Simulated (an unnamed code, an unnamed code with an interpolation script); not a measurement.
**Settings in Wannier-interpolated G0W0: LuPO4 (I4_1/amd)**

How do the Wannier model and the GW settings move the interpolated bands of LuPO4 (I4_1/amd)?

Main program and level: unnamed code; maximally localised Wannier functions, LDA, plane waves, PAW; PAW set soft_1.

In doubt: one-shot GW on d or f shells is unsure (step 6), so the values of those runs are not to be relied on.

### Step 1. Set-up

Symmetry: I4_1/amd, No. 141, tetragonal system. The conventional cell has a = 6.790 Å, b = 6.790 Å, c = 5.956 Å, α = 90.00°, β = 90.00°, γ = 90.00°. Nearest to Lu lie 8 O at 2.25 to 2.36 Å. Nearest to P lie 4 O at 1.53 Å. O has 1 P at 1.53 Å and 2 Lu at 2.25 to 2.36 Å nearest. Farther neighbours and most contacts between anions are not listed.

The cell and positions come from the Crystallography Open Database and are kept as given unless a step says otherwise. Spin-orbit coupling is left out unless a step names it.

### Step 2. Wannier model on 8×8×8

input.yaml reads:

```yaml
crystal:
  lattice:
    - [-3.39475, 3.39475, 2.978]
    - [3.39475, -3.39475, 2.978]
    - [3.39475, 3.39475, -2.978]
  atoms:
    - { symbol: Lu, position: [0.75, 0.25, 0.5] }
    - { symbol: Lu, position: [0.0, 0.0, 0.0] }
    - { symbol: P, position: [0.5, 0.5, 0.0] }
    - { symbol: P, position: [0.25, 0.75, 0.5] }
    - { symbol: O, position: [0.519, 0.3413, 0.1777] }
    - { symbol: O, position: [0.0913, 0.4136, 0.3223] }
    - { symbol: O, position: [0.1636, 0.3413, 0.8223] }
    - { symbol: O, position: [0.0913, 0.769, 0.6777] }
    - { symbol: O, position: [0.231, 0.9087, 0.3223] }
    - { symbol: O, position: [0.6587, 0.481, 0.8223] }
    - { symbol: O, position: [0.5864, 0.9087, 0.6777] }
    - { symbol: O, position: [0.6587, 0.8364, 0.1777] }
kpoints:
  mp_grid: { grid: [4, 4, 4] }
hamiltonian:
  xc: lda
  pseudopotentials: { kind: paw, paw: { folder: soft_1 }, xc_functional: pbe }
scf:
  occupations: { method: fixed }
  n_extra_bands: 73
output:
  wannier:
    kmesh: [8, 8, 8]
    projections:
      - { species: Lu, l: d, shell: 5 }
      - { species: Lu, l: f, shell: 4 }
      - { species: O, l: p, shell: 2 }
    minimise: true
    write_hr: true
    seedname: w
    conv_tol: 1.0e-06
    max_iter: 20000
    stability_check: false
    disentanglement:
      window: [1.98, 19.27]
      frozen_window: [1.98, 14.67]
      conv_tol: 1.0e-08
```

The run is started by

```
> dft run input.yaml --threads 2 --pin off --max-ram 92160MiB --backend cuda --events-out ev --progress --plain --runs-dir out --devices 1 --max-vram 13GiB
```

Numbers of over 12 decimals in the logs are rounded to 6 here.

What it wrote:

```text
Lu: projections on atomic orbitals take those of the free atom [Kr 4d10] 4f14 5s2 5p6 5d1 6s2, of charge +0.00 (hamiltonian.pseudopotentials.projection_atoms); the dataset's partial waves leave at most 4.6e-5 of an orbital's norm unspanned inside its sphere
scf.n_extra_bands = 73 over 54 filled bands (N_el = 108.0): the run solves 127 bands
GPUs: using 1 of 1 available (devices: 1).
Engine: dft, x86_64-unknown-linux-gnu
Pseudopotentials: kind: paw
Pseudopotential: Lu, paw, valence charge 25, recommended cutoff 420 eV (normal), soft_1/Lu.paw
Pseudopotential: P, paw, valence charge 5, recommended cutoff 420 eV (normal), soft_1/P.paw
Pseudopotential: O, paw, valence charge 6, recommended cutoff 420 eV (normal), soft_1/O.paw
Functional definition: SPW92
  exchange = slater_x
  correlation = pw_c
device memory: the entry about to start is reckoned to put 3.2 GiB on a device that reports 34.1 GiB free (of which the cap on the GPU budget leaves the run 13.0 GiB)
GPU FFT provider: cuFFT
GPU libraries: cuBLAS 13.8.2, cuFFT 12.4.0, cuSOLVER 12.3.4
Crystal: 12 atoms, lattice volume = 137.278 Å³
Basis set: ecut = 420 eV, 2709 PW (Γ)
Bands: 127, of which v1, the nominal top of the filled ones, is band 54 counted from 1 (53 counted from 0)
Symmetry: 16 space group operations
Space group: I41/amd (ITA 141), of the structure as read, at distance tolerance 5.2e-5 Å
k-points: 13 of 64
Non-local potential: Lu, projectors of the file, l = 0: 3, l = 1: 2, l = 2: 2, l = 3: 3
Non-local potential: P, projectors of the file, l = 0: 2, l = 1: 2, l = 2: 1
Non-local potential: O, projectors of the file, l = 0: 2, l = 1: 2, l = 2: 1
PAW form: soft (Blöchl's): semilocal exchange-correlation on the pseudo side does not see the compensation charge
PAW frozen core: Lu, regenerated for the run's functional, and the local potential with it (the file was generated under x = pbe(κ = 0.804, μ = 0.219515), c = pbe(β = 0.066725))
PAW frozen core: P, regenerated for the run's functional, and the local potential with it (the file was generated under x = pbe(κ = 0.804, μ = 0.219515), c = pbe(β = 0.066725))
PAW frozen core: O, regenerated for the run's functional, and the local potential with it (the file was generated under x = pbe(κ = 0.804, μ = 0.219515), c = pbe(β = 0.066725))
PAW one-centre angular grid: Lu, 590 points (default); XC on 64 Gauss nodes
PAW one-centre angular grid: P, 110 points (default); XC on 64 Gauss nodes
PAW one-centre angular grid: O, 110 points (default); XC on 64 Gauss nodes
Initial density: superposition of atomic densities (chi_scale 0.1, normalization cell, long waves kept (reshape's long-wave potential 0.03 eV rms))
Initial wavefunctions: pseudopotential atomic-orbital guess
GPU buffer pool allocated for 64000 grid points (all kernels)
[...]
SCF iter   4: F=—  HF=-34897.929881 eV  |F-HF|=—  |Δ(HF+E_count)|=   4.39e-1  Δρ=1.17e-2  dr2=1.07e-1  ethr=8.13e-4  ⟨swp⟩=2.2  Hψ=2657  notcnv=0  defer=919
SCF iter   5: F=—  HF=-34897.988500 eV  |F-HF|=—  |Δ(HF+E_count)|=   5.86e-2  Δρ=3.82e-3  dr2=1.69e-2  ethr=9.91e-5  ⟨swp⟩=2.6  Hψ=2717  notcnv=0  defer=923
SCF iter   6: F=—  HF=-34897.984565 eV  |F-HF|=—  |Δ(HF+E_count)|=   3.94e-3  Δρ=4.37e-3  dr2=1.67e-2  ethr=1.56e-5  ⟨swp⟩=3.3  Hψ=1840  notcnv=0  defer=923
SCF iter   7: F=—  HF=-34897.979590 eV  |F-HF|=—  |Δ(HF+E_count)|=   4.97e-3  Δρ=2.00e-4  dr2=3.55e-5  ethr=1.55e-5  ⟨swp⟩=2.1  Hψ=1425  notcnv=0  defer=923
SCF iter   8: F=—  HF=-34897.979480 eV  |F-HF|=—  |Δ(HF+E_count)|=   1.10e-4  Δρ=6.60e-5  dr2=3.41e-6  ethr=3.28e-8  ⟨swp⟩=2.9  Hψ=1810  notcnv=0  defer=922
SCF iter   9: F=—  HF=-34897.979480 eV  |F-HF|=—  |Δ(HF+E_count)|=   1.40e-7  Δρ=1.14e-5  dr2=1.21e-7  ethr=3.16e-9  ⟨swp⟩=2.1  Hψ=1348  notcnv=0  defer=921
SCF iter  10: F=-34897.979481 eV  HF=-34897.979481 eV  |F-HF|=2.11e-10  |Δ(HF+E_count)|=   6.74e-8  Δρ=1.55e-6  dr2=3.65e-9  ethr=9.26e-11  ⟨swp⟩=16.6  Hψ=16171  notcnv=0
SCF 1 converged in 10 iterations: F = -34897.979481 eV  dr2 = 3.65e-9
[...]
device memory: the entry about to start is reckoned to put 3.9 GiB (of the 3.9 GiB reckoned in all, the device holds 0.1 GiB already) on a device that reports 34.0 GiB free (of which the cap on the GPU budget leaves the run 12.9 GiB)
NSCF: frozen V_eff on 13 k-points
[...]
device memory: the entry about to start is reckoned to put 3.1 GiB on a device that reports 34.3 GiB free (of which the cap on the GPU budget leaves the run 13.0 GiB)
NSCF: frozen V_eff on 63 k-points
the Wannier pass solved 63 of the 512 points of its mesh, and has the states at the others by symmetry: states obtained by the crystal's operations at points that were solved too leave a residual of 5.92e-13 eV (read by the count's bands and the next), within 6.67e-6 eV
SCF converged after 10 iterations
Free energy (F): -34897.979481 eV
Harris-Foulkes:  -34897.979481 eV  (|F-HF|=2.11e-10)
Internal energy: -34897.979481 eV  (E = F + TS)
E sigma→0 (E₀):  -34897.979481 eV
Fermi energy:    8.176245 eV
--- Per-component energies (eV) ---
  E_band       = -115.582230
  E_kinetic    = 2354.139896
  E_local      = -17771.011501  (includes V_loc(G=0)·N_el)
  E_nonlocal   = 1881.865445
  E_hartree    = 7308.264899
  E_xc         = -1127.898123
  E_vxc        = -1361.982371  (∫ρ·V_xc dr)
  E_paw        = -16639.989250  (= ΣΔE_a)
  E_vpaw       = 164.866330  (= ΣTr[D̂ρ^β])
  E_aug_tail   = 0.006425  (compensation charges beyond the density's cutoff)
  E_ewald      = -10909.003887
  E_core_change = 5.646615  (= ΣΔE_core)
  E_smearing   = -0.000000  (= −TS)
  E_closure    = -0.000000  (closes the sum)
  Σ components = -34897.979481   (vs F -34897.979481, Δ=0.00e0)
--- Band table (eV; the first three rows and the last of 13) ---
  k-point 0: bands = [... 50 lower, 7.7147, 7.7223, 7.7223, 8.1762, 14.1672, 14.7039, 15.6874, 15.7002, ... 69 higher]
  k-point 1: bands = [... 50 lower, 7.6724, 7.7241, 7.7457, 8.0023, 14.4063, 14.9001, 15.2225, 15.5960, ... 69 higher]
  k-point 2: bands = [... 50 lower, 7.5491, 7.5491, 7.7882, 7.7882, 14.4832, 14.4832, 15.5987, 15.5987, ... 69 higher]
  k-point 12: bands = [... 50 lower, 7.1921, 7.1921, 7.5759, 7.5759, 15.3983, 15.3983, 15.8320, 15.8320, ... 69 higher]
```

Run time: 43 s. Hardware: 1 × NVIDIA H100 80GB HBM3 (shared by 6 runs) with 2 threads of AMD EPYC 7R13 (Zen 3), shared host; peak memory 2.8 GiB.

In the SCF lines HF is the Harris–Foulkes energy and dr2 the Hartree energy of the density residual, in eV; the loop may stop once dr2 is under the threshold and the program's other checks hold. Hψ counts applications of the Hamiltonian.

The run ended with an error after its SCF cycle had converged; no result of it is taken.

### Step 3. Wannier model on 8×8×8

Localised functions give a small Hamiltonian that interpolates between mesh points at no cost.

Changes to input.yaml since step 2:

```diff
@@ -40,4 +40,4 @@
     disentanglement:
-      window: [1.98, 19.27]
-      frozen_window: [1.98, 14.67]
+      window: [-0.42, 18.86]
+      frozen_window: [-0.42, 14.67]
       conv_tol: 1.0e-08
```

What it wrote:

```text
[...]
GPUs: using 1 of 1 available (devices: 1).
[...]
GPU FFT provider: cuFFT
GPU libraries: cuBLAS 13.8.2, cuFFT 12.4.0, cuSOLVER 12.3.4
Crystal: 12 atoms, lattice volume = 137.278 Å³
Basis set: ecut = 420 eV, 2709 PW (Γ)
Bands: 127, of which v1, the nominal top of the filled ones, is band 54 counted from 1 (53 counted from 0)
Symmetry: 16 space group operations
[...]
k-points: 13 of 64
[...]
GPU buffer pool allocated for 64000 grid points (all kernels)
[...]
SCF iter   1: F=—  HF=-34909.966449 eV  |F-HF|=—  |Δ(HF+E_count)|=         —  Δρ=1.21e-1  dr2=3.50e1  ethr=3.10e-3  ⟨swp⟩=4.8  Hψ=6301  notcnv=0  defer=913
[...]
SCF iter  10: F=-34897.979481 eV  HF=-34897.979481 eV  |F-HF|=2.11e-10  |Δ(HF+E_count)|=   6.74e-8  Δρ=1.55e-6  dr2=3.65e-9  ethr=9.26e-11  ⟨swp⟩=16.6  Hψ=16171  notcnv=0
SCF 1 converged in 10 iterations: F = -34897.979481 eV  dr2 = 3.65e-9
[...]
NSCF: frozen V_eff on 13 k-points
[...]
SCF converged after 10 iterations
Free energy (F): -34897.979481 eV
[...]
Internal energy: -34897.979481 eV  (E = F + TS)
E sigma→0 (E₀):  -34897.979481 eV
Fermi energy:    8.176245 eV
[...]
--- Band table (eV; the first three rows and the last of 13) ---
  k-point 0: bands = [... 50 lower, 7.7147, 7.7223, 7.7223, 8.1762, 14.1672, 14.7039, 15.6874, 15.7002, ... 69 higher]
  k-point 1: bands = [... 50 lower, 7.6724, 7.7241, 7.7457, 8.0023, 14.4063, 14.9001, 15.2225, 15.5960, ... 69 higher]
  k-point 2: bands = [... 50 lower, 7.5491, 7.5491, 7.7882, 7.7882, 14.4832, 14.4832, 15.5987, 15.5987, ... 69 higher]
  k-point 12: bands = [... 50 lower, 7.1921, 7.1921, 7.5759, 7.5759, 15.3983, 15.3983, 15.8320, 15.8320, ... 69 higher]
Wannier search: line search 1 of at most 20000: gauge-dependent spread (as the search counts it) 5.6069672 Å², largest recent change 1.1e0 Å² against conv_tol 1.0e-6 Å², 0 stops escaped
[...]
```

The job ended after 3.1 min (1 × NVIDIA H100 80GB HBM3 (shared by 6 runs) with 2 threads; peak memory 2.8 GiB; 3.8 min of CPU time).

This step gave:

- gauge-invariant spread: 55.39 Å²
- diagonal spread: 0.1579 Å²
- off-diagonal spread: 3.527 Å²
- total spread: 59.08 Å²
- least projectability: 0.03726
- localisation steps: 2144
- disentanglement steps: 254
- r.m.s. interpolation error: 0.002306 eV
- r.m.s. error near the gap: 0.003316 eV

Near the gap the model misses directly solved bands by 3.3 meV r.m.s. and by 68 meV at most in the window tested. This tests the starting bands, not the corrections carried with them.

Frozen up to 6.49 eV; above it the model need not follow the bands. Electronic bands along the path, in eV, zero at the valence-band top:

```csv
point,band 51,band 52,band 53,band 54,band 55,band 56,band 57,band 58
Γ,-0.46,-0.45,-0.45,0.00,5.99,6.53,7.52,7.95
halfway,-0.50,-0.45,-0.43,-0.17,6.23,6.87,7.19,7.73
X,-0.63,-0.63,-0.39,-0.39,6.31,6.31,7.42,7.42
halfway,-0.75,-0.75,-0.48,-0.48,6.73,6.73,7.52,7.52
M,-0.98,-0.98,-0.60,-0.60,7.22,7.22,7.67,7.67
halfway,-0.75,-0.46,-0.41,-0.40,6.37,7.04,7.06,7.72
Γ,-0.46,-0.45,-0.45,0.00,5.99,6.53,7.52,7.95
halfway,-0.87,-0.15,-0.15,-0.13,6.96,7.22,7.36,7.58
Z,-1.11,-0.87,-0.49,-0.49,7.20,7.24,7.54,7.57
jump to Z0,-1.11,-0.87,-0.49,-0.49,7.20,7.24,7.54,7.57
halfway,-1.03,-0.99,-0.56,-0.56,7.21,7.23,7.63,7.66
M,-0.98,-0.98,-0.60,-0.60,7.22,7.22,7.67,7.67
jump to X,-0.63,-0.63,-0.39,-0.39,6.31,6.31,7.42,7.42
halfway,-0.72,-0.72,-0.41,-0.41,6.36,6.36,7.55,7.55
P,-0.84,-0.84,-0.45,-0.45,6.41,6.41,7.58,7.58
halfway,-0.72,-0.70,-0.34,-0.26,6.54,6.58,7.48,7.68
N,-0.80,-0.65,-0.21,-0.15,6.68,6.86,7.34,7.57
halfway,-0.60,-0.33,-0.24,-0.10,6.54,7.03,7.20,7.75
Γ,-0.46,-0.45,-0.45,0.00,5.99,6.53,7.52,7.95
```

The same for Kohn-Sham, solved directly:

```csv
point,band 51,band 52,band 53,band 54,band 55,band 56,band 57,band 58
Γ,-0.46,-0.45,-0.45,0.00,5.99,6.53,7.51,7.52
X,-0.63,-0.63,-0.39,-0.39,6.31,6.31,7.42,7.42
M,-0.98,-0.98,-0.60,-0.60,7.22,7.22,7.66,7.66
Γ,-0.46,-0.45,-0.45,0.00,5.99,6.53,7.51,7.52
Z,-1.11,-0.87,-0.49,-0.49,7.20,7.24,7.51,7.56
Z0,-1.11,-0.87,-0.49,-0.49,7.20,7.24,7.51,7.56
M,-0.98,-0.98,-0.60,-0.60,7.22,7.22,7.66,7.66
X,-0.63,-0.63,-0.39,-0.39,6.31,6.31,7.42,7.42
P,-0.84,-0.84,-0.45,-0.45,6.41,6.41,7.56,7.56
N,-0.80,-0.65,-0.21,-0.15,6.66,6.86,7.31,7.52
Γ,-0.46,-0.45,-0.45,0.00,5.99,6.53,7.51,7.52
```

### Step 4. Wannier model on 4×4×4

Changes to input.yaml since step 3:

```diff
@@ -28,3 +28,3 @@
   wannier:
-    kmesh: [8, 8, 8]
+    kmesh: [4, 4, 4]
     projections:
```

What it wrote:

```text
Lu: projections on atomic orbitals take those of the free atom [Kr 4d10] 4f14 5s2 5p6 5d1 6s2, of charge +0.00 (hamiltonian.pseudopotentials.projection_atoms); the dataset's partial waves leave at most 4.6e-5 of an orbital's norm unspanned inside its sphere
scf.n_extra_bands = 73 over 54 filled bands (N_el = 108.0): the run solves 127 bands
GPUs: using 1 of 1 available (devices: 1).
Engine: dft, x86_64-unknown-linux-gnu
Pseudopotentials: kind: paw
Pseudopotential: Lu, paw, valence charge 25, recommended cutoff 420 eV (normal), soft_1/Lu.paw
Pseudopotential: P, paw, valence charge 5, recommended cutoff 420 eV (normal), soft_1/P.paw
Pseudopotential: O, paw, valence charge 6, recommended cutoff 420 eV (normal), soft_1/O.paw
Functional definition: SPW92
  exchange = slater_x
  correlation = pw_c
device memory: the entry about to start is reckoned to put 3.2 GiB on a device that reports 55.7 GiB free (of which the cap on the GPU budget leaves the run 13.0 GiB)
GPU FFT provider: cuFFT
GPU libraries: cuBLAS 13.8.2, cuFFT 12.4.0, cuSOLVER 12.3.4
Crystal: 12 atoms, lattice volume = 137.278 Å³
Basis set: ecut = 420 eV, 2709 PW (Γ)
Bands: 127, of which v1, the nominal top of the filled ones, is band 54 counted from 1 (53 counted from 0)
Symmetry: 16 space group operations
Space group: I41/amd (ITA 141), of the structure as read, at distance tolerance 5.2e-5 Å
k-points: 13 of 64
Non-local potential: Lu, projectors of the file, l = 0: 3, l = 1: 2, l = 2: 2, l = 3: 3
Non-local potential: P, projectors of the file, l = 0: 2, l = 1: 2, l = 2: 1
Non-local potential: O, projectors of the file, l = 0: 2, l = 1: 2, l = 2: 1
[...]
NSCF: frozen V_eff on 13 k-points
[...]
device memory: the entry about to start is reckoned to put 2.8 GiB on a device that reports 52.6 GiB free (of which the cap on the GPU budget leaves the run 13.0 GiB)
NSCF: frozen V_eff on 17 k-points
the Wannier pass solved 17 of the 64 points of its mesh, and has the states at the others by symmetry: states obtained by the crystal's operations at points that were solved too leave a residual of 4.63e-13 eV (read by the count's bands and the next), within 8.33e-6 eV
SCF converged after 10 iterations
Free energy (F): -34897.979481 eV
Harris-Foulkes:  -34897.979481 eV  (|F-HF|=2.11e-10)
Internal energy: -34897.979481 eV  (E = F + TS)
E sigma→0 (E₀):  -34897.979481 eV
Fermi energy:    8.176245 eV
--- Per-component energies (eV) ---
  E_band       = -115.582230
  E_kinetic    = 2354.139896
  E_local      = -17771.011501  (includes V_loc(G=0)·N_el)
  E_nonlocal   = 1881.865445
  E_hartree    = 7308.264899
  E_xc         = -1127.898123
  E_vxc        = -1361.982371  (∫ρ·V_xc dr)
  E_paw        = -16639.989250  (= ΣΔE_a)
  E_vpaw       = 164.866330  (= ΣTr[D̂ρ^β])
  E_aug_tail   = 0.006425  (compensation charges beyond the density's cutoff)
  E_ewald      = -10909.003887
  E_core_change = 5.646615  (= ΣΔE_core)
  E_smearing   = -0.000000  (= −TS)
  E_closure    = -0.000000  (closes the sum)
  Σ components = -34897.979481   (vs F -34897.979481, Δ=0.00e0)
--- Band table (eV; the first three rows and the last of 13) ---
  k-point 0: bands = [... 50 lower, 7.7147, 7.7223, 7.7223, 8.1762, 14.1672, 14.7039, 15.6874, 15.7002, ... 69 higher]
  k-point 1: bands = [... 50 lower, 7.6724, 7.7241, 7.7457, 8.0023, 14.4063, 14.9001, 15.2225, 15.5960, ... 69 higher]
  k-point 2: bands = [... 50 lower, 7.5491, 7.5491, 7.7882, 7.7882, 14.4832, 14.4832, 15.5987, 15.5987, ... 69 higher]
  k-point 12: bands = [... 50 lower, 7.1921, 7.1921, 7.5759, 7.5759, 15.3983, 15.3983, 15.8320, 15.8320, ... 69 higher]
```

The job ended after 12 s (1 × NVIDIA H100 80GB HBM3 (shared by 6 runs) with 2 threads; peak memory 1.2 GiB).

The run ended with an error after its SCF cycle had converged; no result of it is taken.

### Step 5. A faulty Wannier input

This step: maximally localised Wannier functions, LDA, plane waves, PAW.

Changes to input.yaml since step 4:

```diff
@@ -37,3 +37,3 @@
     conv_tol: 1.0e-06
-    max_iter: 20000
+    max_iter: 3
     stability_check: false
```

The run is started by

```
> dft run input.yaml --threads 2 --pin off --max-ram 92160MiB --backend cpu --events-out ev --progress --plain --runs-dir out
```

What it wrote:

```text
Error: invalid value for `output.wannier.max_iter`: must be ≥ 5; got 3
```

The job ended after 0.21 s (2 threads; peak memory 0.084 GiB).

The program refused the input before any cycle.

The program's message: “Error: invalid value for `output.wannier.max_iter`: must be ≥ 5; got 3”

The fault put into this input: too few iterations.

### Step 6. G0W0: 4×4×4 mesh, 572 empty bands, screening to 150 eV, PAW set soft_1 files

Now the one-shot GW correction: screening in the RPA, then the self-energy of the levels asked for.

This step: G0W0 on LDA, plane waves, PAW; PAW set soft_1.

input.yaml, the sections that differ from step 5:

```yaml
scf:
  occupations: { method: fixed }
gw:
  n_empty_bands: 572
  ecut_chi: 150.0
  qp_bands: [v38, c2]
  screening: { model: contour_deformation }
# crystal, kpoints, hamiltonian: as in step 5
# output: removed
```

The run is started by

```
> dft run input.yaml --threads 2 --pin off --max-ram 92160MiB --backend cuda --events-out ev --progress --plain --runs-dir out --devices 1 --max-vram 13GiB
```

What it wrote:

```text
GPUs: using 1 of 1 available (devices: 1).
[...]
GPU FFT provider: cuFFT
GPU libraries: cuBLAS 13.8.2, cuFFT 12.4.0, cuSOLVER 12.3.4
Crystal: 12 atoms, lattice volume = 137.278 Å³
Basis set: ecut = 420 eV, 2709 PW (Γ)
Bands: 66, of which v1, the nominal top of the filled ones, is band 54 counted from 1 (53 counted from 0)
Symmetry: 16 space group operations
[...]
k-points: 13 of 64
[...]
12    46      6.4222   -71.4926    10.5376   -58.0601  0.7663     3.4141     3.5272  root ?
[...]
12    53      7.5759   -34.9049     5.3971   -28.0337  0.7865     6.0810     6.1019  root
    12    54      7.5759   -34.9049     5.3971   -28.0337  0.7865     6.0810     6.1019  root
    12    55     15.3983   -10.6390    -4.6604   -17.0064  0.8276    17.1310    17.1053  root
    12    56     15.3983   -10.6390    -4.6604   -17.0064  0.8276    17.1310    17.1053  root
[key lines of the parts left out:]
SCF converged after 10 iterations
Free energy (F): -34897.979481 eV
Fermi energy:    8.176247 eV
```

The job ended after 1.9 min (1 × NVIDIA H100 80GB HBM3 (shared by 6 runs) with 2 threads; peak memory 2.1 GiB; 2.7 min of CPU time).

The G0W0 gap on the mesh is 8.481 eV.

(Part 1 of 2 ends here.)

[Paths, hosts, dates, memory and timing lines, banners, echoed tables and standing remarks are left out of the program output.]

[Logs are printed without paths, hosts, clocks, repeated set-up lines and the standing remarks that a program may print on its own settings, such as how far it seeks lower states.]

[Runs of the session that timed out or met a known fault of the program may be left out.]

[Hosts, paths, dates, database ids (printed as entryN), source tags and the programs' standing remarks are cut or masked in the printed files.]
